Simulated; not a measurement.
**A defect in a wire: Ir wire along [110], 4 atoms a period, vacancy of one Ir**

What does the defect do to the conductance?

Calculated with an electronic-structure code; DFT PBE, plane waves, PAW; relaxation of a wire's period, in the first sound run; inputs show where later runs differ.

**1. Starting point**

The cell holds 4 atoms: 4 Ir. Its edges and angles: a = 8.735 Å, b = 10.905 Å, c = 2.737 Å, α = 90.0°, β = 90.0°, γ = 90.0°. Vacuum lies along a and b. The structure's axis is c.

**2. Relaxation of atoms and period**

Band widths follow the bond lengths, so the wire is relaxed first. The atoms and the third cell vector are free; the box across stays fixed as vacuum. Moments are seeded so that a magnetic state can form if it lies lower. A Fermi-Dirac smearing is set since the result may be a metal. The pressure printed is a third of the stress's trace over the whole box, vacuum included; only the stress along the axis is relaxed.

Contents of input.yaml:

```yaml
crystal:
  lattice:
    - [8.735, 0.0, 0.0]
    - [0.0, 10.905, 0.0]
    - [0.0, 0.0, 2.7365032432]
  atoms:
    - { symbol: Ir, position: [0.389238695, 0.437253702, 0.0], spin: 0.8 }
    - { symbol: Ir, position: [0.610761305, 0.311783586, 0.5], spin: 0.8 }
    - { symbol: Ir, position: [0.610761305, 0.562723819, 0.5], spin: 0.8 }
    - { symbol: Ir, position: [0.389238695, 0.688193935, 0.0], spin: 0.8 }
magnetization:
  spin_polarized: true
kpoints:
  mp_grid: { grid: [1, 1, 30] }
scf:
  occupations: { method: fermi_dirac, width: 0.05 }
hamiltonian:
  xc: pbe
relax:
  cell: { fix: [a, b, alpha, beta, gamma] }
  max_steps: 60
```

The run is started by

```console
$ dft run input.yaml --threads 4 --pin off --max-ram 16384MiB --backend cpu --events-out ev --progress --plain --runs-dir out
```

Numbers of over 12 decimals in the logs are rounded to 6 here.

Output:

```text
Engine: dft, aarch64-unknown-linux-gnu
Pseudopotentials: kind: paw
Pseudopotential: Ir, paw, valence charge 17, recommended cutoff 420 eV (normal), Ir.paw
Functional definition: PBE
  parameter kappa = 0.804
  parameter beta = 0.066725
  exchange = pbe_x(kappa = kappa, mu = beta*pi^2/3)
  correlation = pbe_c(beta = beta)
Crystal: 4 atoms, lattice volume = 260.666 Å³
Basis set: ecut = 420 eV, 5109 PW (Γ), exchange–correlation on 120×150×40 points (8 copies of the dense FFT grid, shifted against one another)
Bands: 43, of which v1, the nominal top of the filled ones, is band 34 counted from 1 (33 counted from 0)
Symmetry: 4 space group operations
Space group: P21/m (ITA 11), of the structure as read, at distance tolerance 6.4e-5 Å
Magnetic group: BNS 11.50 (UNI 57), of the structure as read, at distance tolerance 6.4e-5 Å
k-points: 16 of 30
Non-local potential: Ir, projectors of the file, l = 0: 3, l = 1: 2, l = 2: 2, l = 3: 1
PAW form: soft (Blöchl's): semilocal exchange-correlation on the pseudo side does not see the compensation charge
PAW one-centre angular grid: Ir, 590 points (default); XC on 64 Gauss nodes
Initial density: superposition of atomic densities (neutral atoms: chi_scale 0, normalization atom)
Starting moments: Σ|m| = 3.2 μB on 4 of 4 sites
Initial wavefunctions: pseudopotential atomic-orbital guess
Functional: x = pbe(κ = 0.804, μ = 0.219515), c = pbe(β = 0.066725)
SCF iter   1: F=—  HF=-47731.168938 eV  |F-HF|=—  |Δ(HF+E_count)|=         —  Δρ=1.36e-2 (↑1.21e-2 ↓1.36e-2)  dr2=3.81e0  dr2_m=6.98e-2  M=2.810 μB ∫|m|=2.818 μB  β_m=0.30  ethr=3.10e-3  ⟨swp⟩=7.9  Hψ=5823  notcnv=0  defer=3
Mixer restart at iter 1: flushing history
preconditioner: auto → LDOS  [metal: Δε(μ)=0.023 eV  Ē_g=4.944 eV  σ=0.050 eV  W_gap=0.12  n_scr=32 (ndim 8)  ℏωp=13.8 eV  f_vac=0.579  D(μ)=9.02/eV (n_scr^D=68)]
spin=Collinear: LDOS preconditioning applied to the charge; magnetization (m = ρ↑ − ρ↓) channel mixes plain (no charge-response kernel on spin).
SCF iter   2: F=—  HF=-47731.084859 eV  |F-HF|=—  |Δ(HF+E_count)|=   8.41e-2  Δρ=8.20e-3 (↑7.73e-3 ↓8.20e-3)  dr2=6.81e-1  dr2_m=4.51e-2  M=2.799 μB ∫|m|=2.812 μB  β_m=0.39  ethr=3.10e-3  ⟨swp⟩=2.0  Hψ=2453  notcnv=0  defer=26
SCF iter   3: F=—  HF=-47731.476914 eV  |F-HF|=—  |Δ(HF+E_count)|=   3.92e-1  Δρ=4.27e-3 (↑4.27e-3 ↓4.11e-3)  dr2=7.76e-2  dr2_m=1.58e-2  M=2.761 μB ∫|m|=2.791 μB  β_m=0.60  ethr=1.00e-3  ⟨swp⟩=2.2  Hψ=2122  notcnv=0  defer=26
SCF iter   4: F=—  HF=-47731.668107 eV  |F-HF|=—  |Δ(HF+E_count)|=         —  Δρ=2.32e-3 (↑2.32e-3 ↓2.31e-3)  dr2=7.50e-3  dr2_m=1.04e-2  M=2.451 μB ∫|m|=2.504 μB  β_m=0.60  ethr=1.14e-4  ⟨swp⟩=2.5  Hψ=2340  notcnv=0  defer=27
SCF iter   5: F=—  HF=-47731.674383 eV  |F-HF|=—  |Δ(HF+E_count)|=   6.28e-3  Δρ=1.28e-3 (↑1.24e-3 ↓1.28e-3)  dr2=1.04e-3  dr2_m=3.34e-3  M=2.395 μB ∫|m|=2.451 μB  β_m=0.80  ethr=1.10e-5  ⟨swp⟩=2.5  Hψ=2348  notcnv=0  defer=27
SCF iter   6: F=—  HF=-47731.676631 eV  |F-HF|=—  |Δ(HF+E_count)|=   2.25e-3  Δρ=3.91e-4 (↑3.79e-4 ↓3.91e-4)  dr2=6.20e-4  dr2_m=2.76e-4  M=2.304 μB ∫|m|=2.358 μB  β_m=0.74  ethr=1.52e-6  ⟨swp⟩=2.2  Hψ=2733  notcnv=0  defer=27
SCF iter   7: F=—  HF=-47731.676590 eV  |F-HF|=—  |Δ(HF+E_count)|=   4.05e-5  Δρ=1.88e-4 (↑1.88e-4 ↓1.86e-4)  dr2=7.62e-5  dr2_m=7.06e-5  M=2.284 μB ∫|m|=2.337 μB  β_m=0.87  ethr=9.11e-7  ⟨swp⟩=2.4  Hψ=2345  notcnv=0  defer=27
SCF iter   8: F=—  HF=-47731.676648 eV  |F-HF|=—  |Δ(HF+E_count)|=   5.79e-5  Δρ=6.06e-5 (↑6.06e-5 ↓5.75e-5)  dr2=2.99e-5  dr2_m=4.53e-6  M=2.263 μB ∫|m|=2.313 μB  β_m=0.84  ethr=1.12e-7  ⟨swp⟩=2.4  Hψ=2724  notcnv=0  defer=27
SCF iter   9: F=—  HF=-47731.676652 eV  |F-HF|=—  |Δ(HF+E_count)|=   3.46e-6  Δρ=2.62e-5 (↑2.62e-5 ↓2.54e-5)  dr2=3.47e-6  dr2_m=1.11e-6  M=2.257 μB ∫|m|=2.307 μB  β_m=0.86  ethr=4.39e-8  ⟨swp⟩=2.3  Hψ=2293  notcnv=0  defer=27
SCF iter  10: F=—  HF=-47731.676653 eV  |F-HF|=—  |Δ(HF+E_count)|=   1.85e-6  Δρ=1.29e-5 (↑1.29e-5 ↓1.21e-5)  dr2=2.96e-7  dr2_m=2.78e-7  M=2.255 μB ∫|m|=2.305 μB  β_m=0.87  ethr=5.10e-9  ⟨swp⟩=2.0  Hψ=2037  notcnv=0  defer=27
SCF iter  11: F=—  HF=-47731.676654 eV  |F-HF|=—  |Δ(HF+E_count)|=   3.27e-7  Δρ=4.74e-6 (↑4.74e-6 ↓4.28e-6)  dr2=6.98e-8  dr2_m=3.96e-8  M=2.254 μB ∫|m|=2.304 μB  β_m=0.93  ethr=4.35e-10  ⟨swp⟩=2.5  Hψ=2972  notcnv=0  defer=27
SCF iter  12: F=—  HF=-47731.676654 eV  |F-HF|=—  |Δ(HF+E_count)|=   6.95e-8  Δρ=1.97e-6 (↑1.97e-6 ↓1.66e-6)  dr2=4.67e-8  dr2_m=3.89e-9  M=2.254 μB ∫|m|=2.304 μB  β_m=0.78  ethr=1.03e-10  ⟨swp⟩=2.8  Hψ=2782  notcnv=0  defer=27
SCF iter  13: F=-47731.676654 eV  HF=-47731.676654 eV  |F-HF|=2.60e-9  |Δ(HF+E_count)|=   8.70e-9  Δρ=1.03e-6 (↑7.50e-7 ↓1.03e-6)  dr2=5.01e-9  dr2_m=1.13e-9  M=2.254 μB ∫|m|=2.304 μB  ethr=6.86e-11  ⟨swp⟩=2.1  Hψ=4346  notcnv=0
SCF 1 converged in 13 iterations: F = -47731.676654 eV  dr2 = 5.01e-9
  greatest PAW one-centre occupation: 1.000 electrons in one spin orbital (limit 2), on the Ir atom at site 2 (counted from 0), in its partial waves of l = 0
relax step   1: F+E_penalty+E_count = -47731.67665377 eV  Δ(F+E_penalty+E_count) = +0.000e0 eV  max|allowed force component| = 2.293e0 eV/Å  Δτ_max = 0.0000 Å  P = -6.977 GPa  Ω = 260.666 Å³  fix = [a, b, alpha, beta, gamma]  reactions: a -4.023, b -6.439 GPa; gamma -1.700 GPa/rad  (13 SCF iters, dr2 threshold 1.00e-7 eV, accepted)
Crystal: 4 atoms, lattice volume = 251.285 Å³
Basis set: ecut = 420 eV, 4953 PW (Γ), exchange–correlation on 120×150×40 points (8 copies of the dense FFT grid, shifted against one another)
Initial density: handed on by an earlier stage of this run
Starting moments: Σ|m| = 3.2 μB on 4 of 4 sites; this step starts from the density that it was given
Initial wavefunctions: those handed on with the density
iter 1 solved again at ethr=5.80e-4 eV; its pass at ethr=3.10e-3 eV (dr2=3.95e-1 eV) is discarded
SCF iter   1: F=—  HF=-47732.527176 eV  |F-HF|=—  |Δ(HF+E_count)|=         —  Δρ=9.68e-3 (↑9.13e-3 ↓9.68e-3)  dr2=4.03e-1  dr2_m=9.21e-2  M=1.746 μB ∫|m|=1.774 μB  β_m=0.30  ethr=5.80e-4  ⟨swp⟩=1.4  Hψ=7024  notcnv=0
preconditioner: auto → LDOS  [metal: Δε(μ)=0.021 eV  Ē_g=5.814 eV  σ=0.050 eV  W_gap=0.10  n_scr=32 (ndim 8)  ℏωp=14.1 eV  f_vac=0.622  D(μ)=7.21/eV (n_scr^D=40)]
spin=Collinear: LDOS preconditioning applied to the charge; magnetization (m = ρ↑ − ρ↓) channel mixes plain (no charge-response kernel on spin).
SCF iter   2: F=—  HF=-47732.474307 eV  |F-HF|=—  |Δ(HF+E_count)|=   5.29e-2  Δρ=6.24e-3 (↑6.17e-3 ↓6.24e-3)  dr2=9.14e-2  dr2_m=4.51e-2  M=1.777 μB ∫|m|=1.804 μB  β_m=0.44  ethr=5.80e-4  ⟨swp⟩=2.1  Hψ=2202  notcnv=0
[...]
relax step  17: F+E_penalty+E_count = -47732.91257287 eV  Δ(F+E_penalty+E_count) = -1.714e-4 eV  max|allowed force component| = 5.475e-3 eV/Å  Δτ_max = 0.0413 Å  P = -0.025 GPa  Ω = 241.119 Å³  energy of the carried Pulay correction = +1.953e-3 eV  fix = [a, b, alpha, beta, gamma]  reactions: a -0.087, b +0.010 GPa; gamma -0.004 GPa/rad  (9 SCF iters, dr2 threshold 2.32e-7 eV, accepted)
relax step  18: F+E_penalty+E_count = -47732.91265863 eV  Δ(F+E_penalty+E_count) = -8.576e-5 eV  max|allowed force component| = 9.080e-3 eV/Å  Δτ_max = 0.0221 Å  P = -0.041 GPa  Ω = 241.129 Å³  energy of the carried Pulay correction = +1.952e-3 eV  fix = [a, b, alpha, beta, gamma]  reactions: a -0.103, b -0.009 GPa; gamma -0.013 GPa/rad  (12 SCF iters, accepted)
relax step  19: F+E_penalty+E_count = -47732.91273757 eV  Δ(F+E_penalty+E_count) = -7.895e-5 eV  max|allowed force component| = 2.668e-2 eV/Å  Δτ_max = 0.0585 Å  P = -0.084 GPa  Ω = 241.128 Å³  energy of the carried Pulay correction = +1.952e-3 eV  fix = [a, b, alpha, beta, gamma]  reactions: a -0.149, b -0.068 GPa; gamma -0.034 GPa/rad  (13 SCF iters, accepted)
relax step  20: F+E_penalty+E_count = -47732.91281315 eV  Δ(F+E_penalty+E_count) = -7.558e-5 eV  max|allowed force component| = 6.027e-3 eV/Å  Δτ_max = 0.0048 Å  P = -0.028 GPa  Ω = 241.128 Å³  energy of the carried Pulay correction = +1.952e-3 eV  fix = [a, b, alpha, beta, gamma]  reactions: a -0.093, b +0.002 GPa; gamma -0.016 GPa/rad  (7 SCF iters, dr2 threshold 4.45e-8 eV, accepted)
Basis set: ecut = 420 eV, 4737 PW (Γ), exchange–correlation on 120×150×36 points (8 copies of the dense FFT grid, shifted against one another)
Initial wavefunctions: pseudopotential atomic-orbital guess (no wavefunctions were taken with the density)
iter 1 solved again at ethr=1.88e-6 eV; its pass at ethr=3.10e-3 eV (dr2=1.28e-3 eV) is discarded
SCF iter   1: F=—  HF=-47732.909237 eV  |F-HF|=—  |Δ(HF+E_count)|=         —  Δρ=9.90e-5 (↑9.90e-5 ↓9.44e-5)  dr2=2.16e-5  dr2_m=1.05e-7  M=1.525 μB ∫|m|=1.547 μB  β_m=0.65  ethr=1.88e-6  ⟨swp⟩=3.6  Hψ=9972  notcnv=0
preconditioner: auto → LDOS  [metal: Δε(μ)=0.017 eV  Ē_g=5.656 eV  σ=0.050 eV  W_gap=0.08  n_scr=20 (ndim 8)  ℏωp=14.3 eV  f_vac=0.605  D(μ)=7.17/eV (n_scr^D=42)]
spin=Collinear: LDOS preconditioning applied to the charge; magnetization (m = ρ↑ − ρ↓) channel mixes plain (no charge-response kernel on spin).
SCF iter   2: F=—  HF=-47732.909139 eV  |F-HF|=—  |Δ(HF+E_count)|=   9.77e-5  Δρ=3.19e-5 (↑3.19e-5 ↓3.07e-5)  dr2=1.82e-6  dr2_m=1.83e-8  M=1.525 μB ∫|m|=1.547 μB  β_m=0.57  ethr=3.18e-8  ⟨swp⟩=2.9  Hψ=2707  notcnv=0
SCF iter   3: F=—  HF=-47732.909142 eV  |F-HF|=—  |Δ(HF+E_count)|=   2.26e-6  Δρ=8.04e-6 (↑8.04e-6 ↓7.58e-6)  dr2=1.98e-7  dr2_m=1.37e-8  M=1.525 μB ∫|m|=1.547 μB  β_m=0.65  ethr=2.68e-9  ⟨swp⟩=2.1  Hψ=1970  notcnv=0
SCF iter   4: F=—  HF=-47732.909142 eV  |F-HF|=—  |Δ(HF+E_count)|=   1.77e-7  Δρ=2.26e-6 (↑2.26e-6 ↓2.07e-6)  dr2=1.35e-8  dr2_m=5.22e-9  M=1.525 μB ∫|m|=1.547 μB  β_m=0.82  ethr=2.92e-10  ⟨swp⟩=2.0  Hψ=1968  notcnv=0
SCF iter   5: F=—  HF=-47732.909142 eV  |F-HF|=—  |Δ(HF+E_count)|=   1.96e-8  Δρ=7.14e-7 (↑7.14e-7 ↓6.56e-7)  dr2=1.08e-9  dr2_m=8.66e-10  M=1.525 μB ∫|m|=1.547 μB  β_m=0.87  ethr=1.98e-11  ⟨swp⟩=3.2  Hψ=2867  notcnv=0
SCF iter   6: F=—  HF=-47732.909142 eV  |F-HF|=—  |Δ(HF+E_count)|=  9.53e-10  Δρ=3.59e-7 (↑3.59e-7 ↓3.52e-7)  dr2=3.82e-10  dr2_m=2.34e-10  M=1.526 μB ∫|m|=1.547 μB  β_m=0.94  ethr=1.58e-12  ⟨swp⟩=3.3  Hψ=3081  notcnv=0
SCF iter   7: F=—  HF=-47732.909142 eV  |F-HF|=—  |Δ(HF+E_count)|=  2.18e-10  Δρ=2.07e-7 (↑1.87e-7 ↓2.07e-7)  dr2=3.39e-10  dr2_m=5.76e-11  M=1.526 μB ∫|m|=1.547 μB  β_m=0.87  ethr=1.00e-12  ⟨swp⟩=2.6  Hψ=2541  notcnv=0
SCF iter   8: F=—  HF=-47732.909142 eV  |F-HF|=—  |Δ(HF+E_count)|=  3.64e-11  Δρ=7.05e-8 (↑5.72e-8 ↓7.05e-8)  dr2=2.06e-11  dr2_m=6.48e-12  M=1.526 μB ∫|m|=1.547 μB  β_m=0.89  ethr=1.00e-12  ⟨swp⟩=2.0  Hψ=1954  notcnv=0
SCF iter   9: F=-47732.909142 eV  HF=-47732.909142 eV  |F-HF|=2.91e-11  |Δ(HF+E_count)|=  7.28e-12  Δρ=3.07e-8 (↑3.07e-8 ↓2.84e-8)  dr2=1.70e-11  dr2_m=4.07e-13  M=1.526 μB ∫|m|=1.547 μB  ethr=1.00e-12  ⟨swp⟩=4.0  Hψ=4973  notcnv=0
SCF 21 converged in 9 iterations: F = -47732.909142 eV  dr2 = 1.70e-11
relax step  21: F+E_penalty+E_count = -47732.90914194 eV  Δ(F+E_penalty+E_count) = +3.671e-3 eV  max|allowed force component| = 6.125e-3 eV/Å  Δτ_max = 0.0000 Å  P = -0.017 GPa  Ω = 241.128 Å³  fix = [a, b, alpha, beta, gamma]  reactions: a -0.085, b +0.009 GPa; gamma -0.014 GPa/rad  stress off target by 2.54e-2 GPa on what of the cell is left free  SCF on the basis re-selected at this cell (its energy is not comparable with the rows above)  (9 SCF iters)
basis re-selected at this cell: Δ(F+E_penalty+E_count) = +3.671e-3 eV, ΔP = +0.011 GPa vs the last step (what re-selecting the basis moved, of the pressure what is left beyond the Pulay correction that the steps carried, after the strain that the cell walked since its last selection, with what the two solves' SCF thresholds leave and, on support functions, any second-order correction that the steps lacked; it is no measure of the basis error at this ecutwfc). The dense FFT grid was sized anew with the basis: this SCF ran on 60×75×18 points, the steps before it on 60×75×20, so part of this shift can come from that change (see relax.cell in the input reference). [rest of the remark cut]
SCF converged after 9 iterations
Magnetization: 1.5256 μB (34.7628 up, 33.2372 down)
Absolute magnetization: 1.5475 μB (∫|ρ↑−ρ↓|, with the PAW one-centre terms)
Spin contamination: 0.0165 ħ² per cell (⟨S²⟩ above its minimum at these occupations)
Per-site moments (μB) at R_I (Å): [(0.336874, 1.034641), (0.286112, 1.034641), (0.336874, 1.034641), (0.286112, 1.034641)]
Free energy (F): -47732.909142 eV
Harris-Foulkes:  -47732.909142 eV  (|F-HF|=2.91e-11)
Internal energy: -47732.849795 eV  (E = F + TS)
E sigma→0 (E₀):  -47732.879468 eV
Entropy (-TS):   -0.059347 eV (-14.837 meV/atom)
Fermi energy:    2.129970 eV
--- Per-component energies (eV) ---
  E_band       = -1873.656155
  E_kinetic    = 2485.011446
  E_local      = -27117.608377  (includes V_loc(G=0)·N_el)
  E_nonlocal   = 298.762921
  E_hartree    = 12289.069320
  E_xc         = -1062.298732
  E_vxc        = -1186.909380  (∫ρ·V_xc dr)
  E_paw        = -36895.992645  (= ΣΔE_a)
  E_vpaw       = -931.051936  (= ΣTr[D̂ρ^β])
  E_aug_tail   = 0.000254  (compensation charges beyond the density's cutoff)
  E_ewald      = 2270.206018
  E_smearing   = -0.059347  (= −TS)
  E_closure    = 0.000000  (closes the sum)
  Σ components = -47732.909142   (vs F -47732.909142, Δ=0.00e0)
--- Forces (eV/Å), atoms counted from 1 ---
  atom   1  Ir     0.00036349     0.00172974     0.00000000
  atom   2  Ir    -0.00432190     0.00612457     0.00000000
  atom   3  Ir    -0.00036349    -0.00172974     0.00000000
  atom   4  Ir     0.00432190    -0.00612457     0.00000000
  max |Σ_I F_I| component: 0.00e0 eV/Å
--- Stress (GPa, compression-positive) ---
       -0.085374       0.013798       0.000000
        0.013798       0.008801       0.000000
        0.000000       0.000000       0.025411
  P = ⅓ Tr σ = -0.0171 GPa (-0.171 kbar)
--- Relaxed structure (20 steps of the walk, 18 accepted, 1 SCFs on fresh bases) ---
  F+E_penalty+E_count = -47732.90914194 eV   max|allowed force component| = 6.125e-3 eV/Å   (the final SCF, on the basis selected at the relaxed cell)
  cell:  # Å, volume = 241.1276 Å³
    - [8.735, 0, 0.0]
    - [0, 10.905, 0.0]
    - [0.0, 0.0, 2.531385]
  atoms:
    - { symbol: Ir, position: [0.414421, 0.415066, 0.0] }
    - { symbol: Ir, position: [0.672076, 0.365588, 0.5] }
    - { symbol: Ir, position: [0.585579, 0.584911, 0.5] }
    - { symbol: Ir, position: [0.327924, 0.634390, 0.0] }
```

Run time: 4.5 min. Hardware: 4 threads of Arm Neoverse N1, shared host; peak memory 0.74 GiB; 17 min of CPU time.

Relaxation path:

```csv
step,energy less that of the first step (eV),largest force component (eV/Å),pressure (GPa),volume (Å³)
1,0.0000,2.2931,-6.98,260.67
2,-0.8198,2.3676,2.04,251.28
3,-1.1766,0.4944,-0.89,243.61
4,-1.2161,0.2384,0.03,241.27
5,-1.2268,0.0714,0.10,241.19
6,-1.2297,0.0967,-0.21,241.14
7,-1.2302,0.0420,-0.07,241.14
8,-1.2319,0.0061,-0.01,241.14
9,-1.2289,0.2269,-0.55,241.13
10,-1.2327,0.0120,0.01,241.13
11,-1.2338,0.0568,-0.14,241.11
12,-1.2342,0.0575,-0.15,241.15
13,-1.2353,0.0137,-0.01,241.14
14,-1.2341,0.1379,-0.33,241.05
15,-1.2355,0.0154,-0.01,241.16
16,-1.2357,0.0609,-0.15,241.14
17,-1.2359,0.0055,-0.03,241.12
18,-1.2360,0.0091,-0.04,241.13
19,-1.2361,0.0267,-0.08,241.13
20,-1.2362,0.0060,-0.03,241.13
21*,-1.2325,0.0061,-0.02,241.13
```

Relaxation steps marked * repeat the geometry before them on a plane-wave basis chosen anew for their cell, so energy and pressure can jump there. Relaxation steps 9, 14 were tried and not accepted.

Forces are held to the 4 operations that the run works with; a distortion that breaks them can't arise in this run.

```csv
cell as run,before,after,change
c (Å),2.737,2.531,-7.5 %
```

The atoms that moved most (Å, along periodic axes as changes of fractional coordinates times the final cell, across vacuum about the mean position):

```csv
atom,dx,dy,dz,length
Ir2,0.536,0.587,0.000,0.794
Ir4,-0.536,-0.587,0.000,0.794
Ir1,0.220,-0.242,0.000,0.327
Ir3,-0.220,0.242,0.000,0.327
```

This step gave:

* energy at zero smearing: -47732.8795 eV
* total moment: 1.526 μB
* absolute moment: 1.548 μB
* cell length along the wire: 2.531 Å

Site moment by atom:

```csv
atom,site moment (μB)
Ir1,0.337
Ir2,0.286
Ir3,0.337
Ir4,0.286
```

The cell's length comes to 2.531 Å with an absolute moment of 1.55 μB a cell.

(Continued in part 2 of 5.)

[Logs are printed without paths, hosts, clocks, repeated set-up lines and the standing remarks that a program may print on its own settings, such as how far it seeks lower states.]

[Hosts, paths, dates, database ids (printed as entryN), source tags and the programs' standing remarks are cut or masked in the printed files.]
